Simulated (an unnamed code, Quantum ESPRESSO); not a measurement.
# Complex bands of CaF2, fluorite type, lattice constant set to 5.554 Å, part 2 of 4

How good a tunnel barrier is CaF2, fluorite type, lattice constant set to 5.554 Å?

Quantum ESPRESSO 7.5; plane-wave DFT, PBEsol, GBRV ultrasoft pseudopotentials; cross-check by the unnamed code with PAW datasets.

So far. Step 2 (SCF with pw.x): The run needed 11 iterations to bring the estimated error under 1e-09 Ry.

### Step 3. Complex bands with pwcond.x

Level of this step: complex band structure by pwcond; plane-wave DFT, PBEsol, GBRV ultrasoft pseudopotentials (Quantum ESPRESSO).

ikind = 0 solves one period of the crystal for all kz, real and complex, at each energy and k across. ewind and epsproj trim the two-dimensional plane-wave basis; nz1 sets the subslabs.

The input, cbs.in:

```
&inputcond
  outdir = './out'
  prefixl = 'scf'
  band_file = 'cbs'
  ikind = 0
  ewind = 4.0
  epsproj = 1e-05
  nz1 = 7
  energy0 = 8.96
  denergy = -0.28
/
4
  0.00000000 0.00000000 1.00000000
  0.50000000 0.00000000 1.00000000
  0.50000000 0.50000000 1.00000000
  0.25000000 0.00000000 1.00000000
40
```

Started as:

```
$ OMP_NUM_THREADS=1 mpirun -n 2 pwcond.x -in cbs.in > cbs.out
```

Output:

```text
[banner, memory and clock lines left out]
Program PWCOND v.7.5 starts

          URL

     ./out/scf.save/

     IMPORTANT: XC functional enforced from input :
     Exchange-correlation= PBESOL
                           (   1   4  10   8   0   0   0)
     Any further DFT definition will be discarded
     Please, verify this is what you really want

     Check: negative core charge=   -0.000001
     Reading collected, re-writing distributed wavefunctions

===== INPUT FILE containing the left lead =====

     GEOMETRY:

     lattice parameter (alat)  =       7.4215  a.u.
     the volume                =     578.0751 (a.u.)^3
     the cross section         =      55.0782 (a.u.)^2
     l of the unit cell        =       1.4142 (alat)
     number of atoms/cell      =            6
     number of atomic types    =            2

     crystal axes: (cart. coord. in units of alat)
               a(1) = (  1.0000  0.0000  0.0000 )
               a(2) = (  0.0000  1.0000  0.0000 )
               a(3) = (  0.0000  0.0000  1.4142 )

   Cartesian axes

     site n.     atom                  positions (alat units)
          1        Ca     tau(  1)=(  0.0000  0.0000  1.4142  )
          2        F      tau(  2)=(  0.5000  0.0000  0.3536  )
          3        F      tau(  3)=(  0.0000  0.5000  0.3536  )
          4        Ca     tau(  4)=(  0.5000  0.5000  0.7071  )
          5        F      tau(  5)=(  0.5000  0.0000  1.0607  )
          6        F      tau(  6)=(  0.0000  0.5000  1.0607  )

     nr1s                      =           30
     nr2s                      =           30
     nr3s                      =           45
     nr1sx                     =           30
     nr2sx                     =           30
     nr3sx                     =           45
     nr1                       =           36
     nr2                       =           36
     nr3                       =           48
     nr1x                      =           36
     nr2x                      =           36
     nr3x                      =           48

 _______________________________
  Radii of nonlocal spheres:

     type       ibeta     ang. mom.          radius (alat units)
       Ca         1         0                    0.2711
       Ca         2         0                    0.2711
       Ca         3         1                    0.2711
       Ca         4         1                    0.2711
       Ca         5         2                    0.2711
       Ca         6         2                    0.2711
       F          1         0                    0.1902
       F          2         0                    0.1902
       F          3         1                    0.1902
       F          4         1                    0.1902
----- General information -----

----- Complex band structure calculation -----

     nrx                       =           30
     nry                       =           30
     nz1                       =            7

     energy0               =         9.0E+00
     denergy               =        -2.8E-01
     nenergy               =         40
     ecut2d                =         4.0E+01
     ewind                 =         4.0E+00
     epsproj               =         1.0E-05

     number of k_|| points=    4
                       cryst. coord.
        k(    1) = (   0.0000000   0.0000000), wk =   0.2500000
        k(    2) = (   0.5000000   0.0000000), wk =   0.2500000
        k(    3) = (   0.5000000   0.5000000), wk =   0.2500000
        k(    4) = (   0.2500000   0.0000000), wk =   0.2500000
----- Information about left lead -----

     nocros                   =           18
     noins                    =           50
     norb                     =           86
     norbf                    =           86
     nrz                      =           45

      iorb      type   ibeta   ang. mom.   m       position (alat)
        1        1       1        0        1   taunew(   1)=(  0.0000  0.0000  0.0000)
        2        1       2        0        1   taunew(   2)=(  0.0000  0.0000  0.0000)
        3        1       3        1        1   taunew(   3)=(  0.0000  0.0000  0.0000)
        4        1       3        1        2   taunew(   4)=(  0.0000  0.0000  0.0000)
        5        1       3        1        3   taunew(   5)=(  0.0000  0.0000  0.0000)
        6        1       4        1        1   taunew(   6)=(  0.0000  0.0000  0.0000)
        7        1       4        1        2   taunew(   7)=(  0.0000  0.0000  0.0000)
        8        1       4        1        3   taunew(   8)=(  0.0000  0.0000  0.0000)
        9        1       5        2        1   taunew(   9)=(  0.0000  0.0000  0.0000)
       10        1       5        2        2   taunew(  10)=(  0.0000  0.0000  0.0000)
       11        1       5        2        3   taunew(  11)=(  0.0000  0.0000  0.0000)
       12        1       5        2        4   taunew(  12)=(  0.0000  0.0000  0.0000)
       13        1       5        2        5   taunew(  13)=(  0.0000  0.0000  0.0000)
       14        1       6        2        1   taunew(  14)=(  0.0000  0.0000  0.0000)
       15        1       6        2        2   taunew(  15)=(  0.0000  0.0000  0.0000)
       16        1       6        2        3   taunew(  16)=(  0.0000  0.0000  0.0000)
       17        1       6        2        4   taunew(  17)=(  0.0000  0.0000  0.0000)
       18        1       6        2        5   taunew(  18)=(  0.0000  0.0000  0.0000)
       19        2       1        0        1   taunew(  19)=(  0.5000  0.0000  0.3536)
       20        2       2        0        1   taunew(  20)=(  0.5000  0.0000  0.3536)
       21        2       3        1        1   taunew(  21)=(  0.5000  0.0000  0.3536)
       22        2       3        1        2   taunew(  22)=(  0.5000  0.0000  0.3536)
       23        2       3        1        3   taunew(  23)=(  0.5000  0.0000  0.3536)
       24        2       4        1        1   taunew(  24)=(  0.5000  0.0000  0.3536)
       25        2       4        1        2   taunew(  25)=(  0.5000  0.0000  0.3536)
       26        2       4        1        3   taunew(  26)=(  0.5000  0.0000  0.3536)
       27        2       1        0        1   taunew(  27)=(  0.0000  0.5000  0.3536)
       28        2       2        0        1   taunew(  28)=(  0.0000  0.5000  0.3536)
       29        2       3        1        1   taunew(  29)=(  0.0000  0.5000  0.3536)
       30        2       3        1        2   taunew(  30)=(  0.0000  0.5000  0.3536)
       31        2       3        1        3   taunew(  31)=(  0.0000  0.5000  0.3536)
       32        2       4        1        1   taunew(  32)=(  0.0000  0.5000  0.3536)
       33        2       4        1        2   taunew(  33)=(  0.0000  0.5000  0.3536)
       34        2       4        1        3   taunew(  34)=(  0.0000  0.5000  0.3536)
       35        1       1        0        1   taunew(  35)=(  0.5000  0.5000  0.7071)
       36        1       2        0        1   taunew(  36)=(  0.5000  0.5000  0.7071)
       37        1       3        1        1   taunew(  37)=(  0.5000  0.5000  0.7071)
       38        1       3        1        2   taunew(  38)=(  0.5000  0.5000  0.7071)
       39        1       3        1        3   taunew(  39)=(  0.5000  0.5000  0.7071)
       40        1       4        1        1   taunew(  40)=(  0.5000  0.5000  0.7071)
       41        1       4        1        2   taunew(  41)=(  0.5000  0.5000  0.7071)
       42        1       4        1        3   taunew(  42)=(  0.5000  0.5000  0.7071)
       43        1       5        2        1   taunew(  43)=(  0.5000  0.5000  0.7071)
       44        1       5        2        2   taunew(  44)=(  0.5000  0.5000  0.7071)
       45        1       5        2        3   taunew(  45)=(  0.5000  0.5000  0.7071)
       46        1       5        2        4   taunew(  46)=(  0.5000  0.5000  0.7071)
       47        1       5        2        5   taunew(  47)=(  0.5000  0.5000  0.7071)
       48        1       6        2        1   taunew(  48)=(  0.5000  0.5000  0.7071)
       49        1       6        2        2   taunew(  49)=(  0.5000  0.5000  0.7071)
       50        1       6        2        3   taunew(  50)=(  0.5000  0.5000  0.7071)
       51        1       6        2        4   taunew(  51)=(  0.5000  0.5000  0.7071)
       52        1       6        2        5   taunew(  52)=(  0.5000  0.5000  0.7071)
       53        2       1        0        1   taunew(  53)=(  0.5000  0.0000  1.0607)
       54        2       2        0        1   taunew(  54)=(  0.5000  0.0000  1.0607)
       55        2       3        1        1   taunew(  55)=(  0.5000  0.0000  1.0607)
       56        2       3        1        2   taunew(  56)=(  0.5000  0.0000  1.0607)
       57        2       3        1        3   taunew(  57)=(  0.5000  0.0000  1.0607)
       58        2       4        1        1   taunew(  58)=(  0.5000  0.0000  1.0607)
       59        2       4        1        2   taunew(  59)=(  0.5000  0.0000  1.0607)
       60        2       4        1        3   taunew(  60)=(  0.5000  0.0000  1.0607)
       61        2       1        0        1   taunew(  61)=(  0.0000  0.5000  1.0607)
       62        2       2        0        1   taunew(  62)=(  0.0000  0.5000  1.0607)
       63        2       3        1        1   taunew(  63)=(  0.0000  0.5000  1.0607)
       64        2       3        1        2   taunew(  64)=(  0.0000  0.5000  1.0607)
       65        2       3        1        3   taunew(  65)=(  0.0000  0.5000  1.0607)
       66        2       4        1        1   taunew(  66)=(  0.0000  0.5000  1.0607)
       67        2       4        1        2   taunew(  67)=(  0.0000  0.5000  1.0607)
       68        2       4        1        3   taunew(  68)=(  0.0000  0.5000  1.0607)
       69        1       1        0        1   taunew(  69)=(  0.0000  0.0000  1.4142)
       70        1       2        0        1   taunew(  70)=(  0.0000  0.0000  1.4142)
       71        1       3        1        1   taunew(  71)=(  0.0000  0.0000  1.4142)
       72        1       3        1        2   taunew(  72)=(  0.0000  0.0000  1.4142)
       73        1       3        1        3   taunew(  73)=(  0.0000  0.0000  1.4142)
       74        1       4        1        1   taunew(  74)=(  0.0000  0.0000  1.4142)
       75        1       4        1        2   taunew(  75)=(  0.0000  0.0000  1.4142)
       76        1       4        1        3   taunew(  76)=(  0.0000  0.0000  1.4142)
       77        1       5        2        1   taunew(  77)=(  0.0000  0.0000  1.4142)
       78        1       5        2        2   taunew(  78)=(  0.0000  0.0000  1.4142)
       79        1       5        2        3   taunew(  79)=(  0.0000  0.0000  1.4142)
       80        1       5        2        4   taunew(  80)=(  0.0000  0.0000  1.4142)
       81        1       5        2        5   taunew(  81)=(  0.0000  0.0000  1.4142)
       82        1       6        2        1   taunew(  82)=(  0.0000  0.0000  1.4142)
       83        1       6        2        2   taunew(  83)=(  0.0000  0.0000  1.4142)
       84        1       6        2        3   taunew(  84)=(  0.0000  0.0000  1.4142)
       85        1       6        2        4   taunew(  85)=(  0.0000  0.0000  1.4142)
       86        1       6        2        5   taunew(  86)=(  0.0000  0.0000  1.4142)
 ngper, shell number =          177          27
 ngper, n2d =          177         133
---  E-Ef =    8.9600000  k =    0.0000000   0.0000000
---  ie =          1  ik =          1
 Nchannels of the left tip =            2
 Right moving states:
   k1(2pi/a)   k2(2pi/a)   E-Ef (eV)
   0.1104729  -0.0000000   8.9600000
   0.4782575  -0.0000000   8.9600000
 Left moving states:
   k1(2pi/a)   k2(2pi/a)   E-Ef (eV)
  -0.1104729  -0.0000000   8.9600000
  -0.4782575  -0.0000000   8.9600000

---  E-Ef =    8.6800000  k =    0.0000000   0.0000000
---  ie =          2  ik =          1
 Nchannels of the left tip =            0
 Right moving states:
   k1(2pi/a)   k2(2pi/a)   E-Ef (eV)
 Left moving states:
   k1(2pi/a)   k2(2pi/a)   E-Ef (eV)
[... further energies and points left out ...]
---  E-Ef =   -1.6800000  k =    0.2500000   0.0000000
---  ie =         39  ik =          4
 Nchannels of the left tip =            1
 Right moving states:
   k1(2pi/a)   k2(2pi/a)   E-Ef (eV)
   0.4805542   0.0000000  -1.6800000
 Left moving states:
   k1(2pi/a)   k2(2pi/a)   E-Ef (eV)
  -0.4805542  -0.0000000  -1.6800000

---  E-Ef =   -1.9600000  k =    0.2500000   0.0000000
---  ie =         40  ik =          4
 Nchannels of the left tip =            1
 Right moving states:
   k1(2pi/a)   k2(2pi/a)   E-Ef (eV)
   0.3104623   0.0000000  -1.9600000
 Left moving states:
   k1(2pi/a)   k2(2pi/a)   E-Ef (eV)
  -0.3104623   0.0000000  -1.9600000

Note: The following floating-point exceptions are signalling: IEEE_UNDERFLOW_FLAG
Note: The following floating-point exceptions are signalling: IEEE_UNDERFLOW_FLAG
```

Numbers from this step:

| Property | Result |
| --- | --- |
| peak of the smallest κ at the zone centre | 0.506 Å⁻¹ |
| energy of the peak at the zone centre | 3.08 eV |
| peak of the smallest κ at (1/2, 0) | 0.698 Å⁻¹ |
| peak of the smallest κ at (1/2, 1/2) | 0.854 Å⁻¹ |
| peak of the smallest κ at (1/4, 0) | 0.595 Å⁻¹ |

K across = (0, 0) in the cell's reciprocal vectors; values within 0.0025 1/Å of each other count once, columns are sorted by size at each energy, a dash where no further value was kept. Im kz of the slowest decaying states against energy, zero at the highest filled level of the SCF mesh:

| energy (eV) | decay 1 (Å⁻¹) | decay 2 (Å⁻¹) | decay 3 (Å⁻¹) |
| --- | --- | --- | --- |
| -1.96 | 0.88 | 1.38 | 1.98 |
| -1.68 | 0.906 | 1.36 | 1.95 |
| -1.12 | 0.481 | 0.868 | 1.33 |
| -0.84 | 0.503 | 0.812 | 1.31 |
| -0.56 | 0.437 | 0.711 | 1.30 |
| 0.00 | 0.2 | 0.607 | 1.26 |
| 0.28 | 0.237 | 0.282 | 0.755 |
| 0.56 | 0.326 | 0.337 | 0.843 |
| 1.12 | 0.412 | 0.434 | 0.956 |
| 1.40 | 0.438 | 0.472 | 0.996 |
| 1.68 | 0.459 | 0.503 | 1.03 |
| 2.24 | 0.488 | 0.55 | 1.08 |
| 2.52 | 0.497 | 0.568 | 1.09 |
| 2.80 | 0.503 | 0.583 | 1.07 |
| 3.36 | 0.506 | 0.605 | 1.03 |
| 3.64 | 0.503 | 0.613 | 1.01 |
| 4.20 | 0.488 | 0.623 | 0.967 |
| 4.48 | 0.475 | 0.625 | 0.939 |
| 4.76 | 0.459 | 0.625 | 0.909 |
| 5.32 | 0.412 | 0.62 | 0.843 |
| 5.60 | 0.381 | 0.614 | 0.806 |
| 5.88 | 0.342 | 0.607 | 0.766 |
| 6.44 | 0.227 | 0.585 | 0.673 |
| 6.72 | 0.119 | 0.571 | 0.618 |
| 7.00 | 0.552 | 0.764 | 0.985 |
| 7.56 | 0.359 | 0.507 | 0.713 |
| 7.84 | 0.15 | 0.476 | 0.682 |
| 8.12 | 0.437 | 0.646 | 0.684 |
| 8.68 | 0.115 | 0.324 | 0.404 |
| 8.96 | 0.227 | 0.28 | 1.07 |

K across = (0, 0) in the cell's reciprocal vectors. Table of Re kz of states that move upwards by energy, zero at the highest filled level of the SCF mesh:

| energy (eV) | channel 1 (Å⁻¹) | channel 2 (Å⁻¹) | channel 3 (Å⁻¹) | channel 4 (Å⁻¹) |
| --- | --- | --- | --- | --- |
| -1.96 | 0.0877 | 0.228 | 0.228 | 0.426 |
| -1.40 | -0.519 | 0.441 | - | - |
| -0.84 | -0.480 | -0.342 | - | - |
| -0.28 | -0.255 | -0.0737 | 0.352 | 0.352 |
| 0.00 | -0.0146 | - | - | - |
| 0.28 | - | - | - | - |
| 0.84 | - | - | - | - |
| 1.40 | - | - | - | - |
| 1.96 | - | - | - | - |
| 2.52 | - | - | - | - |
| 3.08 | - | - | - | - |
| 3.64 | - | - | - | - |
| 3.92 | - | - | - | - |
| 4.48 | - | - | - | - |
| 5.04 | - | - | - | - |
| 5.60 | - | - | - | - |
| 6.16 | - | - | - | - |
| 6.72 | - | - | - | - |
| 7.28 | 0.264 | - | - | - |
| 7.84 | 0.411 | - | - | - |
| 8.40 | - | - | - | - |
| 8.96 | 0.125 | 0.541 | - | - |

K across = (1/2, 0) in the cell's reciprocal vectors; values within 0.0025 1/Å of each other count once, columns are sorted by size at each energy, a dash where no further value was kept. Im kz of the slowest decaying states against energy, zero at the highest filled level of the SCF mesh:

| energy (eV) | decay 1 (Å⁻¹) | decay 2 (Å⁻¹) | decay 3 (Å⁻¹) |
| --- | --- | --- | --- |
| -1.96 | 0.608 | 0.644 | - |
| -1.68 | 0.424 | 0.472 | - |
| -1.12 | 0.099 | 0.144 | 1.75 |
| -0.84 | 0.06 | 0.221 | 0.225 |
| -0.56 | 0.432 | 0.497 | - |
| 0.00 | 0.234 | 0.689 | 0.732 |
| 0.28 | 0.345 | 0.762 | 0.803 |
| 0.56 | 0.418 | 0.819 | 0.859 |
| 1.12 | 0.515 | 0.904 | 0.94 |
| 1.40 | 0.55 | 0.936 | 0.97 |
| 1.68 | 0.579 | 0.964 | 0.995 |
| 2.24 | 0.624 | 1.01 | 1.03 |
| 2.52 | 0.642 | 1.02 | 1.04 |
| 2.80 | 0.657 | 1.04 | 1.04 |
| 3.36 | 0.679 | 1.04 | 1.06 |
| 3.64 | 0.687 | 1.04 | 1.07 |
| 4.20 | 0.697 | 1.01 | 1.08 |
| 4.48 | 0.698 | 0.998 | 1.09 |
| 4.76 | 0.698 | 0.98 | 1.09 |
| 5.32 | 0.69 | 0.94 | 1.09 |
| 5.60 | 0.681 | 0.918 | 1.09 |
| 5.88 | 0.669 | 0.897 | 1.09 |
| 6.44 | 0.629 | 0.858 | 1.08 |
| 6.72 | 0.6 | 0.842 | 1.07 |
| 7.00 | 0.564 | 0.828 | 1.06 |
| 7.56 | 0.465 | 0.81 | 1.03 |
| 7.84 | 0.397 | 0.807 | 1.01 |
| 8.12 | 0.306 | 0.812 | 0.988 |
| 8.68 | 0.75 | 0.867 | 0.894 |
| 8.96 | 0.557 | 0.766 | 0.77 |

K across = (1/2, 1/2) in the cell's reciprocal vectors; values within 0.0025 1/Å of each other count once, columns are sorted by size at each energy, a dash where no further value was kept. The Im kz of the slowest decaying states by energy, zero at the highest filled level of the SCF mesh:

| energy (eV) | decay 1 (Å⁻¹) | decay 2 (Å⁻¹) | decay 3 (Å⁻¹) |
| --- | --- | --- | --- |
| -1.96 | 0.395 | 1.25 | 1.82 |
| -1.40 | 0.3 | 1.08 | - |
| -0.84 | 0.542 | 0.83 | - |
| -0.28 | 0.143 | 0.667 | 1.69 |
| 0.00 | 0.334 | 0.712 | 1.67 |
| 0.56 | 0.507 | 0.781 | 0.786 |
| 1.12 | 0.608 | 0.831 | 0.967 |
| 1.68 | 0.677 | 0.866 | 1.07 |
| 2.24 | 0.729 | 0.891 | 1.13 |
| 2.80 | 0.768 | 0.905 | 1.17 |
| 3.36 | 0.8 | 0.909 | 1.20 |
| 3.64 | 0.813 | 0.907 | 1.21 |
| 4.20 | 0.835 | 0.895 | 1.23 |
| 4.76 | 0.854 | 0.87 | 1.23 |
| 5.32 | 0.829 | 0.869 | 1.23 |
| 5.88 | 0.77 | 0.882 | 1.21 |
| 6.44 | 0.688 | 0.895 | 1.19 |
| 7.00 | 0.571 | 0.907 | 1.16 |
| 7.28 | 0.491 | 0.913 | 1.13 |
| 7.84 | 0.162 | 0.926 | 1.03 |
| 8.40 | 0.217 | 0.918 | 0.939 |
| 8.96 | 0.28 | 0.464 | 0.952 |

K across = (1/4, 0) in the cell's reciprocal vectors; values within 0.0025 1/Å of each other count once, columns are sorted by size at each energy, a dash where no further value was kept. Im kz of the slowest decaying states against energy, zero at the highest filled level of the SCF mesh:

| energy (eV) | decay 1 (Å⁻¹) | decay 2 (Å⁻¹) | decay 3 (Å⁻¹) |
| --- | --- | --- | --- |
| -1.96 | 0.103 | 0.603 | 0.976 |
| -1.68 | 0.149 | 0.478 | 0.584 |
| -1.12 | 0.374 | 0.624 | 0.655 |
| -0.84 | 0.363 | 0.411 | 0.584 |
| -0.56 | 0.056 | 0.321 | 1.08 |
| 0.00 | 0.144 | 0.22 | 0.662 |
| 0.28 | 0.284 | 0.314 | 0.76 |
| 0.56 | 0.364 | 0.376 | 0.829 |
| 1.12 | 0.46 | 0.468 | 0.926 |
| 1.40 | 0.49 | 0.504 | 0.962 |
| 1.68 | 0.515 | 0.535 | 0.993 |
| 2.24 | 0.552 | 0.581 | 1.04 |
| 2.52 | 0.566 | 0.598 | 1.06 |
| 2.80 | 0.577 | 0.613 | 1.08 |
| 3.36 | 0.59 | 0.635 | 1.10 |
| 3.64 | 0.594 | 0.642 | 1.11 |
| 4.20 | 0.593 | 0.651 | 1.06 |
| 4.48 | 0.589 | 0.653 | 1.03 |
| 4.76 | 0.583 | 0.653 | 1.00 |
| 5.32 | 0.56 | 0.646 | 0.941 |
| 5.60 | 0.543 | 0.639 | 0.911 |
| 5.88 | 0.522 | 0.63 | 0.881 |
| 6.44 | 0.463 | 0.6 | 0.822 |
| 6.72 | 0.422 | 0.578 | 0.785 |
| 7.00 | 0.37 | 0.547 | 0.738 |
| 7.56 | 0.201 | 0.438 | 0.644 |
| 7.84 | 0.335 | 0.6 | 0.667 |
| 8.12 | 0.092 | 0.554 | 0.629 |
| 8.68 | 0.098 | 0.442 | 0.499 |
| 8.96 | 0.112 | 0.36 | 0.394 |

(Continued in part 3 of 4.)

[Logs are printed without paths, hosts, clocks, repeated set-up lines and the standing remarks that a program may print on its own settings, such as how far it seeks lower states.]

[Hosts, paths, dates, database ids (printed as entryN), source tags and the programs' standing remarks are cut or masked in the printed files.]

[Maps of the electrostatic potential energy from the unnamed code leave out the sawtooth potential of an applied field or a dipole correction, so their vacuum need not be flat; planar profiles and work functions include it.]
